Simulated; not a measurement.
```
! title: Lattice dynamics of SiTe2 monolayer (1T)
! method: DFT PBEsol, scalar-relativistic, plane waves, PAW
! program: unnamed code
! settings of one run: cutoff 420 eV, 15×15×1 k-mesh, 3×3×1 q-mesh, Methfessel-Paxton occupations, smearing width 0.15 eV
! cost: 4 runs, 4.6 min in all on 8 threads of Arm Neoverse V2, shared host (the runs of this entry)
! notes: Values taken over the cell’s volume include its vacuum. The program’s warnings: eigensolver not converged, symmetry narrowed by fft grid and vibrations at or below zero. With no gap, or one that is small against the smearing, the frequencies hang on the k mesh and the smearing, most of all near Kohn anomalies. In a sheet or slab the interpolated bending branch near Γ is rough, since the rotational sum rule isn’t imposed. Spin-orbit coupling is left out, which can matter for the heavy elements here. A phonon run warned that its eigensolver left some bands unconverged in a pass. The starting cell was built on a prototype and not taken from a measurement. [rest of the remark cut]
! space group after relaxation (within 0.01 Å): P-3m1
! area per atom: 4.04 Å²
! electronic character: no gap on this mesh
! highest optical mode at the zone centre (no LO-TO term): 304 cm⁻¹
! lowest optical zone-centre mode: 82.0 cm⁻¹
! lowest mode on the q mesh (acoustic modes at Γ apart): 44.6 cm⁻¹
! highest frequency on the path or at a solved wavevector: 320 cm⁻¹
! imaginary modes on the 3×3×1 q mesh: none
CELL_PARAMETERS angstrom
3.73942 0.00000 0.00000
-1.86971 3.23843 0.00000
0.00000 0.00000 30.42400
ATOMIC_POSITIONS crystal
Si 0.00000 0.00000 0.32869
Te 0.33333 0.66667 0.38181
Te 0.66667 0.33333 0.27556
```

[Logs are printed without paths, hosts, clocks, repeated set-up lines and the standing remarks that a program may print on its own settings, such as how far it seeks lower states.]

[Hosts, paths, dates, database ids (printed as entryN), source tags and the programs' standing remarks are cut or masked in the printed files.]
